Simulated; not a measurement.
**Cl-GaAs-Cl chair monolayer in a perpendicular field**

Aim: how the Cl-GaAs-Cl chair monolayer screens a field along its normal, and what the field does to its bands. A positive field points along +c.

Method: plane-wave DFT, PBE-D3(BJ), built-in PAW, in the first sound run; inputs show where later runs differ.

### Step 1. The starting structure

The cell holds 4 atoms: 2 Cl, 1 As and 1 Ga. Its edges and angles: a = 3.977 Å, b = 3.977 Å, c = 23.253 Å, α = 90.0°, β = 90.0°, γ = 120.0°. Vacuum lies along c.

### Step 2. Relaxing the slab

The starting cell is a guess, so the in-plane lattice and the atoms are relaxed first, with the slab cut off from its images along the normal. The program lengthens the vector along the normal by itself, so c and the volume that it reports differ from the typed ones.

Contents of input.yaml:

```yaml
crystal:
  lattice:
    - [3.9765, 0.0, 0.0]
    - [-1.98825, 3.4437500181, 0.0]
    - [0.0, 0.0, 23.2533333333]
  atoms:
    - { symbol: Cl, position: [0.6666666667, 0.3333333333, 0.3870412844] }
    - { symbol: As, position: [0.6666666667, 0.3333333333, 0.482081422] }
    - { symbol: Ga, position: [0.3333333333, 0.6666666667, 0.5166284404] }
    - { symbol: Cl, position: [0.3333333333, 0.6666666667, 0.6129587156] }
  periodic: [true, true, false]
kpoints:
  mp_grid: { grid: [12, 12, 1] }
hamiltonian:
  xc: pbe
  dispersion: d3bj
scf:
  occupations: { method: fermi_dirac, width: 0.05 }
  convergence: { dr2_threshold: 1.0e-09 }
relax:
  f_tol: 0.004
  max_steps: 90
  cell: {}
output:
  write_potential: true
  write_density: true
  volumetric_format: npy
```

The run is started by

```sh
$ dft run input.yaml --threads 2 --pin off --max-ram 3072MiB --backend cpu --events-out ev --progress --plain --runs-dir out
```

Numbers of over 12 decimals in the logs are rounded to 6 here.

What it wrote:

```text
Warning: crystal.periodic: the lattice vector that does not repeat stood 0.000° off the slab's normal, 23.253 Å along it as the deck builds it. The run solves the slab on a vector along the normal, 34.307 Å long, with every atom where it was (on the deck's vector they left 18.00 Å outside them, and the widest stretch free of ions among them is 2.24 Å). A fractional position that the run reports is one of the run's ce [...]
Warning: relax.cell: scf.convergence.dr2_threshold = 1e-9 eV is looser than the 1.71921609855e-10 eV advised for a relaxation that steers and ends on the stress (1e-10 eV for each atom of the cell: 4, times the square of relax.cell.stress_2d_tol = 0.05 N/m over 15.3 Å (the atoms' height at the walk's start and 5 Å past either face), 3.278e-2 GPa, over a crystal's default 0.05). What an SCF threshold leaves in a stress goes as its square root, and in the free energy as the threshold itself, and one threshold admits the most on a small cell: [figures from the program's tests cut] Set scf.convergence.dr2_threshold to 1.71921609855e-10 eV or tighter. [rest of the remark cut]
crystal.periodic: the lattice vector that does not repeat stood 0.000° off the slab's normal, 23.253 Å along it as the deck builds it. The run solves the slab on a vector along the normal, 34.307 Å long, with every atom where it was (on the deck's vector they left 18.00 Å outside them, and the widest stretch free of ions among them is 2.24 Å). A fractional position that the run reports is one of the run's cell, which [...]
Engine: dft, aarch64-unknown-linux-gnu
Pseudopotentials: kind: paw
Pseudopotential: Cl, paw, valence charge 7, recommended cutoff 420 eV (normal), Cl.paw
Pseudopotential: As, paw, valence charge 15, recommended cutoff 420 eV (normal), As.paw
Pseudopotential: Ga, paw, valence charge 13, recommended cutoff 420 eV (normal), Ga.paw
Functional definition: PBE
  parameter kappa = 0.804
  parameter beta = 0.066725
  exchange = pbe_x(kappa = kappa, mu = beta*pi^2/3)
  correlation = pbe_c(beta = beta)
Crystal: 4 atoms, lattice volume = 469.798 Å³
Basis set: ecut = 420 eV, 9247 PW (Γ), exchange–correlation on 54×54×480 points (8 copies of the dense FFT grid, shifted against one another)
Bands: 26, of which v1, the nominal top of the filled ones, is band 21 counted from 1 (20 counted from 0)
Symmetry: 6 space group operations
Space group: P3m1 (ITA 156), of the structure as read, at distance tolerance 7.8e-5 Å
k-points: 19 of 144 (time reversal used)
Non-local potential: Cl, projectors of the file, l = 0: 2, l = 1: 2, l = 2: 2
Non-local potential: As, projectors of the file, l = 0: 2, l = 1: 2, l = 2: 3, l = 3: 1
Non-local potential: Ga, projectors of the file, l = 0: 2, l = 1: 2, l = 2: 3, l = 3: 1
PAW form: soft (Blöchl's): semilocal exchange-correlation on the pseudo side does not see the compensation charge
PAW one-centre angular grid: Cl, 110 points (default); XC on 64 Gauss nodes
PAW one-centre angular grid: As, 590 points (default); XC on 64 Gauss nodes
PAW one-centre angular grid: Ga, 590 points (default); XC on 64 Gauss nodes
Initial density: superposition of atomic densities (neutral atoms: chi_scale 0, normalization atom), corrected by the library's trained network
Initial wavefunctions: pseudopotential atomic-orbital guess
Functional: x = pbe(κ = 0.804, μ = 0.219515), c = pbe(β = 0.066725)
SCF iter   1: F=—  HF=-10801.150463 eV  |F-HF|=—  |Δ(HF+E_count)|=         —  Δρ=9.87e-4  dr2=8.22e-3  ethr=1.77e-3  ⟨swp⟩=11.2  Hψ=3189  notcnv=0
preconditioner: auto → Resta (q_TF=auto, 1.824 Å⁻¹)  ε∞=1.5  [insulator: Δε(μ)=1.384 eV  Ē_g=13.088 eV  σ=0.050 eV  W_gap=1.00  n_scr=18 (ndim 8)  ℏωp=9.7 eV  f_vac=0.756  D(μ)=0.00/eV (n_scr^D=0)  ε∞_Penn≈1.5  vacuum switching on, ρ_ref=1.2e-2 e/Å³]
SCF iter   2: F=—  HF=-10801.150638 eV  |F-HF|=—  |Δ(HF+E_count)|=   1.75e-4  Δρ=5.73e-4  dr2=6.08e-3  ethr=1.96e-5  ⟨swp⟩=3.6  Hψ=1435  notcnv=0  defer=8
SCF iter   3: F=—  HF=-10801.150241 eV  |F-HF|=—  |Δ(HF+E_count)|=   3.98e-4  Δρ=3.03e-4  dr2=1.86e-3  ethr=1.45e-5  ⟨swp⟩=2.1  Hψ=605  notcnv=0  defer=8
SCF iter   4: F=—  HF=-10801.150215 eV  |F-HF|=—  |Δ(HF+E_count)|=   2.62e-5  Δρ=1.57e-4  dr2=2.61e-4  ethr=4.42e-6  ⟨swp⟩=1.8  Hψ=543  notcnv=0  defer=8
SCF iter   5: F=—  HF=-10801.150293 eV  |F-HF|=—  |Δ(HF+E_count)|=   7.83e-5  Δρ=5.28e-5  dr2=2.44e-5  ethr=6.21e-7  ⟨swp⟩=2.8  Hψ=881  notcnv=0  defer=8
SCF iter   6: F=—  HF=-10801.150297 eV  |F-HF|=—  |Δ(HF+E_count)|=   3.97e-6  Δρ=2.04e-5  dr2=2.07e-6  ethr=5.81e-8  ⟨swp⟩=2.5  Hψ=796  notcnv=0  defer=8
SCF iter   7: F=—  HF=-10801.150335 eV  |F-HF|=—  |Δ(HF+E_count)|=   3.81e-5  Δρ=5.69e-6  dr2=1.71e-7  ethr=4.94e-9  ⟨swp⟩=3.3  Hψ=973  notcnv=0  defer=8
SCF iter   8: F=—  HF=-10801.150335 eV  |F-HF|=—  |Δ(HF+E_count)|=   2.02e-7  Δρ=2.29e-6  dr2=1.82e-8  ethr=4.08e-10  ⟨swp⟩=2.5  Hψ=934  notcnv=0  defer=8
SCF iter   9: F=—  HF=-10801.150335 eV  |F-HF|=—  |Δ(HF+E_count)|=   3.27e-8  Δρ=6.55e-7  dr2=1.54e-9  ethr=4.34e-11  ⟨swp⟩=3.6  Hψ=1159  notcnv=0  defer=8
SCF iter  10: F=-10801.150335 eV  HF=-10801.150335 eV  |F-HF|=5.60e-10  |Δ(HF+E_count)|=   8.49e-9  Δρ=2.12e-7  dr2=2.12e-10  ethr=2.38e-12  ⟨swp⟩=10.1  Hψ=3446  notcnv=0
SCF 1 converged in 10 iterations: F = -10801.150335 eV  dr2 = 2.12e-10
  greatest PAW one-centre occupation: 0.999 electrons in one spin orbital (limit 2), on the As atom at site 1 (counted from 0), in its partial waves of l = 2
relax step   1: F+E_penalty+E_count = -10801.15033522 eV  Δ(F+E_penalty+E_count) = +0.000e0 eV  max|allowed force component| = 1.172e0 eV/Å  Δτ_max = 0.0000 Å  P = +2.068 N/m  Ω = 469.798 Å³  fix = [c, alpha, beta]  reactions: c +0.000 N/m  (10 SCF iters, accepted)
Crystal: 4 atoms, lattice volume = 491.018 Å³
Basis set: ecut = 420 eV, 9595 PW (Γ), exchange–correlation on 54×54×480 points (8 copies of the dense FFT grid, shifted against one another)
Initial density: handed on by an earlier stage of this run
Initial wavefunctions: those handed on with the density
iter 1 solved again at ethr=1.37e-4 eV; its pass at ethr=3.10e-3 eV (dr2=5.76e-2 eV) is discarded
SCF iter   1: F=—  HF=-10801.268294 eV  |F-HF|=—  |Δ(HF+E_count)|=         —  Δρ=3.97e-3  dr2=6.03e-2  ethr=1.37e-4  ⟨swp⟩=2.0  Hψ=3484  notcnv=0
preconditioner: auto → Resta (q_TF=auto, 1.811 Å⁻¹)  ε∞=1.5  [insulator: Δε(μ)=1.039 eV  Ē_g=13.227 eV  σ=0.050 eV  W_gap=1.00  n_scr=36 (ndim 8)  ℏωp=9.5 eV  f_vac=0.763  D(μ)=0.00/eV (n_scr^D=0)  ε∞_Penn≈1.5  vacuum switching on, ρ_ref=1.3e-2 e/Å³]
[...]
SCF iter   8: F=—  HF=-10801.269926 eV  |F-HF|=—  |Δ(HF+E_count)|=   2.77e-8  Δρ=1.64e-6  dr2=2.26e-8  ethr=2.55e-10  ⟨swp⟩=3.2  Hψ=823  notcnv=0  defer=3
SCF iter   9: F=—  HF=-10801.269926 eV  |F-HF|=—  |Δ(HF+E_count)|=   4.01e-9  Δρ=5.80e-7  dr2=1.01e-9  ethr=5.39e-11  ⟨swp⟩=2.7  Hψ=806  notcnv=0  defer=3
SCF iter  10: F=-10801.269926 eV  HF=-10801.269926 eV  |F-HF|=2.80e-10  |Δ(HF+E_count)|=   1.76e-9  Δρ=1.72e-7  dr2=1.19e-10  ethr=2.38e-12  ⟨swp⟩=10.3  Hψ=3552  notcnv=0
SCF 3 converged in 10 iterations: F = -10801.269926 eV  dr2 = 1.19e-10
relax step   3: F+E_penalty+E_count = -10801.26992589 eV  Δ(F+E_penalty+E_count) = -1.606e-2 eV  max|allowed force component| = 2.123e-1 eV/Å  Δτ_max = 0.0382 Å  P = -0.139 N/m  Ω = 504.146 Å³  energy of the carried Pulay correction = -8.191e-4 eV  fix = [c, alpha, beta]  reactions: c -0.000 N/m  (10 SCF iters, accepted)
[...]
relax step   4: F+E_penalty+E_count = -10801.27184126 eV  Δ(F+E_penalty+E_count) = -1.915e-3 eV  max|allowed force component| = 2.151e-2 eV/Å  Δτ_max = 0.0126 Å  P = +0.018 N/m  Ω = 503.004 Å³  energy of the carried Pulay correction = -7.928e-4 eV  fix = [c, alpha, beta]  reactions: c +0.000 N/m  (8 SCF iters, accepted)
[...]
relax step   5: F+E_penalty+E_count = -10801.27186295 eV  Δ(F+E_penalty+E_count) = -2.169e-5 eV  max|allowed force component| = 6.356e-3 eV/Å  Δτ_max = 0.0013 Å  P = +0.010 N/m  Ω = 503.319 Å³  energy of the carried Pulay correction = -8.000e-4 eV  fix = [c, alpha, beta]  reactions: c +0.000 N/m  (7 SCF iters, accepted)
[...]
relax step   6: F+E_penalty+E_count = -10801.27186220 eV  Δ(F+E_penalty+E_count) = +7.518e-7 eV  max|allowed force component| = 3.597e-4 eV/Å  Δτ_max = 0.0004 Å  P = +0.001 N/m  Ω = 503.515 Å³  energy of the carried Pulay correction = -8.046e-4 eV  fix = [c, alpha, beta]  reactions: c +0.000 N/m  (6 SCF iters, accepted)
Basis set: ecut = 420 eV, 9763 PW (Γ), exchange–correlation on 60×60×480 points (8 copies of the dense FFT grid, shifted against one another)
Initial wavefunctions: pseudopotential atomic-orbital guess (no wavefunctions were taken with the density)
iter 1 solved again at ethr=1.15e-6 eV; its pass at ethr=3.10e-3 eV (dr2=4.85e-4 eV) is discarded
SCF iter   1: F=—  HF=-10801.262910 eV  |F-HF|=—  |Δ(HF+E_count)|=         —  Δρ=2.17e-4  dr2=6.40e-6  ethr=1.15e-6  ⟨swp⟩=4.7  Hψ=4964  notcnv=0
preconditioner: auto → Resta (q_TF=auto, 1.803 Å⁻¹)  ε∞=1.5  [insulator: Δε(μ)=0.942 eV  Ē_g=13.132 eV  σ=0.050 eV  W_gap=1.00  n_scr=48 (ndim 8)  ℏωp=9.4 eV  f_vac=0.762  D(μ)=0.00/eV (n_scr^D=0)  ε∞_Penn≈1.5  vacuum switching on, ρ_ref=1.3e-2 e/Å³]
SCF iter   2: F=—  HF=-10801.269787 eV  |F-HF|=—  |Δ(HF+E_count)|=   6.88e-3  Δρ=1.09e-4  dr2=2.16e-6  ethr=1.52e-8  ⟨swp⟩=3.1  Hψ=1090  notcnv=0
SCF iter   3: F=—  HF=-10801.272558 eV  |F-HF|=—  |Δ(HF+E_count)|=   2.77e-3  Δρ=2.71e-5  dr2=1.29e-6  ethr=5.13e-9  ⟨swp⟩=3.2  Hψ=1030  notcnv=0
SCF iter   4: F=—  HF=-10801.272796 eV  |F-HF|=—  |Δ(HF+E_count)|=   2.39e-4  Δρ=7.48e-6  dr2=2.30e-7  ethr=3.06e-9  ⟨swp⟩=2.3  Hψ=780  notcnv=0
SCF iter   5: F=—  HF=-10801.272826 eV  |F-HF|=—  |Δ(HF+E_count)|=   2.98e-5  Δρ=2.38e-6  dr2=5.93e-8  ethr=5.49e-10  ⟨swp⟩=2.5  Hψ=696  notcnv=0
SCF iter   6: F=—  HF=-10801.272830 eV  |F-HF|=—  |Δ(HF+E_count)|=   4.13e-6  Δρ=7.76e-7  dr2=4.29e-9  ethr=1.41e-10  ⟨swp⟩=2.2  Hψ=662  notcnv=0
SCF iter   7: F=-10801.272831 eV  HF=-10801.272831 eV  |F-HF|=1.21e-7  |Δ(HF+E_count)|=   7.29e-7  Δρ=2.32e-7  dr2=4.17e-10  ethr=2.38e-12  ⟨swp⟩=16.1  Hψ=3989  notcnv=0
SCF 7 converged in 7 iterations: F = -10801.272831 eV  dr2 = 4.17e-10
relax step   7: F+E_penalty+E_count = -10801.27283094 eV  Δ(F+E_penalty+E_count) = -9.687e-4 eV  max|allowed force component| = 4.447e-4 eV/Å  Δτ_max = 0.0000 Å  P = +0.008 N/m  Ω = 503.515 Å³  fix = [c, alpha, beta]  reactions: c +0.000 N/m  stress off target by 8.05e-3 N/m on what of the cell is left free  SCF on the basis re-selected at this cell (its energy is not comparable with the rows above)  (7 SCF iters)
basis re-selected at this cell: Δ(F+E_penalty+E_count) = -9.687e-4 eV, ΔP = +0.007 N/m vs the last step (what re-selecting the basis moved, of the pressure what is left beyond the Pulay correction that the steps carried, after the strain that the cell walked since its last selection, with what the two solves' SCF thresholds leave and, on support functions, any second-order correction that the steps lacked; it is no measure of the basis error at this ecutwfc). The dense FFT grid was sized anew with the basis: this SCF ran on 30×30×240 points, the steps before it on 27×27×240, so part of this shift can come from that change (see relax.cell in the input reference). [rest of the remark cut]
WARN: The output density's exchange-correlation potential varies sharply where the density is thin. Do not read a vacuum level from v_tot or v_xc, or from such a field of the output density. On a cell that repeats whose density bears no net charge and no dipole along the vacuum's axis use v_es (v_loc + v_h of the components); under efield.dipole_correction with no amplitude use v_es + v_field, which holds any externa [...]
SCF converged after 7 iterations
Free energy (F): -10801.272831 eV
Harris-Foulkes:  -10801.272831 eV  (|F-HF|=1.21e-7)
Internal energy: -10801.272829 eV  (E = F + TS)
E sigma→0 (E₀):  -10801.272830 eV
Entropy (-TS):   -0.000002 eV (-0.001 meV/atom)
Fermi energy:    -6.007593 eV
--- Per-component energies (eV) ---
  E_band       = -898.707594
  E_kinetic    = 538.389825
  E_local      = -78844.947158  (includes V_loc(G=0)·N_el)
  E_nonlocal   = -187.320018
  E_hartree    = 39074.313310
  E_xc         = -360.522298
  E_vxc        = -378.489890  (∫ρ·V_xc dr)
  E_paw        = -5143.756664  (= ΣΔE_a)
  E_vpaw       = -174.966965  (= ΣTr[D̂ρ^β])
  E_aug_tail   = 0.000070  (compensation charges beyond the density's cutoff)
  E_ewald      = 34123.217086
  E_disp       = -0.646982  (pairwise vdW)
  E_smearing   = -0.000002  (= −TS)
  E_closure    = 0.000000  (closes the sum)
  Σ components = -10801.272831   (vs F -10801.272831, Δ=0.00e0)
--- Forces (eV/Å), atoms counted from 1 ---
  atom   1  Cl     0.00000000    -0.00000000     0.00044419
  atom   2  As     0.00000000     0.00000000    -0.00022772
  atom   3  Ga     0.00000000    -0.00000000     0.00020751
  atom   4  Cl     0.00000000    -0.00000000    -0.00042620
  max |Σ_I F_I| component: 2.21e-6 eV/Å
--- 2D stress c σ (N/m, compression-positive) ---
        0.008052      -0.000000      -0.000000
       -0.000000       0.008052      -0.000000
       -0.000000      -0.000000       0.000000
  P = ½ c Tr σ = 0.0081 N/m
--- Band table (eV; the first three rows and the last of 19) ---
  k-point 0: bands = [... 17 lower, -7.9389, -7.9389, -6.5097, -6.5097, -5.5685, -4.4423, -1.8506, -1.8506, ... 1 higher]
  k-point 1: bands = [... 17 lower, -8.0365, -7.9645, -7.0395, -6.5823, -4.9202, -4.3882, -1.9524, -1.6294, ... 1 higher]
  k-point 2: bands = [... 17 lower, -8.2683, -8.0332, -7.6156, -6.7514, -4.2682, -4.1797, -1.8825, -1.0413, ... 1 higher]
  k-point 18: bands = [... 17 lower, -8.8994, -8.5143, -8.3656, -7.8749, -3.5906, -1.8087, -0.5709, -0.4283, ... 1 higher]
  the weakly bound empty levels are not read free of the cell's end (no_gap_told)
--- Relaxed structure (6 steps of the walk, 6 accepted, 1 SCFs on fresh bases) ---
  F+E_penalty+E_count = -10801.27283094 eV   max|allowed force component| = 4.447e-4 eV/Å   (the final SCF, on the basis selected at the relaxed cell)
  cell:  # Å, volume = 503.5148 Å³
    - [4.116722, 0, 0]
    - [-2.058361, 3.565186, 0]
    - [0, 0, 34.306667]
  atoms:
    - { symbol: Cl, position: [0.666667, 0.333333, 0.264411] }
    - { symbol: As, position: [0.666667, 0.333333, 0.328195] }
    - { symbol: Ga, position: [0.333333, 0.666667, 0.349640] }
    - { symbol: Cl, position: [0.333333, 0.666667, 0.412495] }
```

The job ended after 4.3 min (2 threads of Arm Neoverse N1, shared host; peak memory 0.74 GiB).

Step by step:

```csv
step,energy less that of the first step (eV),largest force component (eV/Å),volume (Å³)
1,0.0000,1.1718,469.80
2,-0.1035,0.4254,491.02
3,-0.1196,0.2123,504.15
4,-0.1215,0.0215,503.00
5,-0.1215,0.0064,503.32
6,-0.1215,0.0004,503.51
7*,-0.1225,0.0004,503.51
```

Relaxation steps marked * repeat the geometry before them on a plane-wave basis chosen anew for their cell, so energy and pressure can jump there.

Forces are held to the 6 operations that the run works with; a distortion that breaks them can't arise in this run.

```csv
cell as run,before,after,change
a (Å),3.977,4.117,+3.5 %
b (Å),3.977,4.117,+3.5 %
```

The atoms that moved most (Å, along periodic axes as changes of fractional coordinates times the final cell, across vacuum about the mean position):

```csv
atom,dx,dy,dz,length
Cl4,0.000,0.000,-0.102,0.102
Cl1,0.000,0.000,0.071,0.071
As2,0.000,0.000,0.049,0.049
Ga3,0.000,0.000,-0.018,0.018
```

Final coordinates:

```xyz
4
Lattice="4.1167 0.0000 0.0000 -2.0584 3.5652 0.0000 0.0000 0.0000 34.3067" Properties=species:S:1:pos:R:3
Cl    2.0584    1.1884    9.0711
As    2.0584    1.1884   11.2593
Ga    0.0000    2.3768   11.9950
Cl    0.0000    2.3768   14.1513
```

The lattice constant a goes from 3.977 to 4.117 Å.

[end of part 1 of 3]

[Logs are printed without paths, hosts, clocks, repeated set-up lines and the standing remarks that a program may print on its own settings, such as how far it seeks lower states.]

[Hosts, paths, dates, database ids (printed as entryN), source tags and the programs' standing remarks are cut or masked in the printed files.]

[Maps of the electrostatic potential energy from the program leave out the sawtooth potential of an applied field or a dipole correction, so their vacuum need not be flat; planar profiles and work functions include it.]
